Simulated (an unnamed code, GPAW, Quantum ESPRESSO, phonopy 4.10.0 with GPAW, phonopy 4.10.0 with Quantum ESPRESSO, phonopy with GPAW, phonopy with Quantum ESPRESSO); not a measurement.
**SrLiBr3 (Pm-3m): modes at Γ in several programs**

Is this structure of SrLiBr3 (Pm-3m) stable at the zone centre, and do the programs agree?

Calculated with Quantum ESPRESSO 7.5; DFT LDA, scalar-relativistic, plane waves, JTH PAW pseudopotentials (first level).

The structure was built from a prototype and need not be the compound's stable phase.

## (1) Set-up

It takes space group Pm-3m (No. 221, cubic). The conventional cell has a = 6.154 Å, b = 6.154 Å, c = 6.154 Å, α = 90.00°, β = 90.00°, γ = 90.00°. Nearest to Li lie 12 Br at 4.35 Å. Sr has 6 Br at 3.08 Å nearest. Nearest to Br lie 2 Sr at 3.08 Å. Farther neighbours and most contacts between anions are not listed.

## (2) A probe with smearing

A cheap run with smearing and empty bands tells whether the crystal has a gap, which sets the smearing width and the k meshes later on.

This step: DFT LDA, scalar-relativistic, plane waves, PAW; PAW set soft_1 (unnamed code).

input.yaml

```yaml
crystal:
  lattice:
    - [6.1544, 0.0, 0.0]
    - [0.0, 6.1544, 0.0]
    - [0.0, 0.0, 6.1544]
  atoms:
    - { symbol: Li, position: [0.0, 0.0, 0.0] }
    - { symbol: Sr, position: [0.5, 0.5, 0.5] }
    - { symbol: Br, position: [0.5, 0.5, 0.0] }
    - { symbol: Br, position: [0.5, 0.0, 0.5] }
    - { symbol: Br, position: [0.0, 0.5, 0.5] }
kpoints:
  mp_grid: { grid: [4, 4, 4] }
hamiltonian:
  xc: lda
  pseudopotentials: { kind: paw, paw: { folder: soft_1 }, xc_functional: pbe }
scf:
  occupations: { method: gaussian, width: 0.1 }
output:
  forces: true
  stress: true
  eigenvalues: true
```

On the command line:

```
$ dft run input.yaml --threads 4 --pin off --max-ram 9216MiB --backend cpu --events-out ev --progress --plain --runs-dir out
```

Planned after this: relaxing the cell, Quantum ESPRESSO LDA; forces on displaced atoms, Quantum ESPRESSO LDA (own cell); from forces to phonons, Quantum ESPRESSO LDA (own cell); forces on displaced atoms, GPAW LDA; from forces to phonons, GPAW LDA; the two compared: Quantum ESPRESSO LDA JTH PAW 50 (own cell) and GPAW LDA 650; forces on displaced atoms, GPAW LDA dzp; force constants by phonopy, GPAW LDA dzp; side by side: Quantum ESPRESSO LDA JTH PAW 50 (own cell) and GPAW LDA dzp; all levels side by side. Settings of the main run: X LDA, P JTH PAW, cutoff 50 Ry, smearing width 0.002 Ry, 4×4×4 k-mesh, own relaxed cell on, 1×1×1 supercell, displacement 0.02 Å, n displaced cells 3.

What does the calculation give for the highest and lowest optical mode, Quantum ESPRESSO LDA JTH PAW 50 (own cell); and highest optical zone-centre mode (first level)?

With Quantum ESPRESSO LDA the optical modes of SrLiBr3 at the zone centre run from 162i to 201 cm⁻¹, so the structure is a saddle point at this level. Without the LO-TO term the highest polar mode is the transverse one. In the first level's cell, GPAW LDA 650 misses Quantum ESPRESSO LDA JTH PAW 50 by 0.93 %, and GPAW LDA dzp, the farthest, misses it by 4.2 % of its highest frequency (root mean square). GPAW LDA 650 and GPAW LDA dzp stand 3.9 % apart by the same measure.

* highest and lowest optical mode, Quantum ESPRESSO LDA JTH PAW 50 (own cell): 201 and -162 cm⁻¹
* highest and lowest optical mode, GPAW LDA 650: 205 and -162 cm⁻¹
* highest and lowest optical mode, GPAW LDA dzp: 213 and -159 cm⁻¹
* highest optical zone-centre mode (no LO-TO term) (first level): 201.4 cm⁻¹

Imaginary modes count as negative numbers here; near zero a small change of the force constants moves a frequency far, so these shares overstate differences in soft modes and another measure could rank the levels otherwise. Every level has imaginary modes at the zone centre, so this structure is a saddle point. No LO-TO term was added to the displaced-cell results, so polar modes near Γ lack their splitting. These are harmonic frequencies at zero temperature: anharmonic shifts and linewidths and thermal expansion are left out. The unnamed code's run uses PAW files made for PBE under another functional. The structure is a hypothetical one, built on a prototype.

Measured cost of this study's runs, whether or not they are used above (LDA, SrLiBr3, 5 atoms, k-mesh 4×4×4), on shared hosts:

| program | run | cutoff | hardware | wall time |
| --- | --- | --- | --- | --- |
| unnamed code | SCF | 420 eV | 4 threads of Arm Neoverse V1 | 1.2 s |

[Host names and launcher messages were left out of these logs when they were recorded.]

[Logs are printed without paths, hosts, clocks, repeated set-up lines and the standing remarks that a program may print on its own settings, such as how far it seeks lower states.]

[Hosts, paths, dates, database ids (printed as entryN), source tags and the programs' standing remarks are cut or masked in the printed files.]
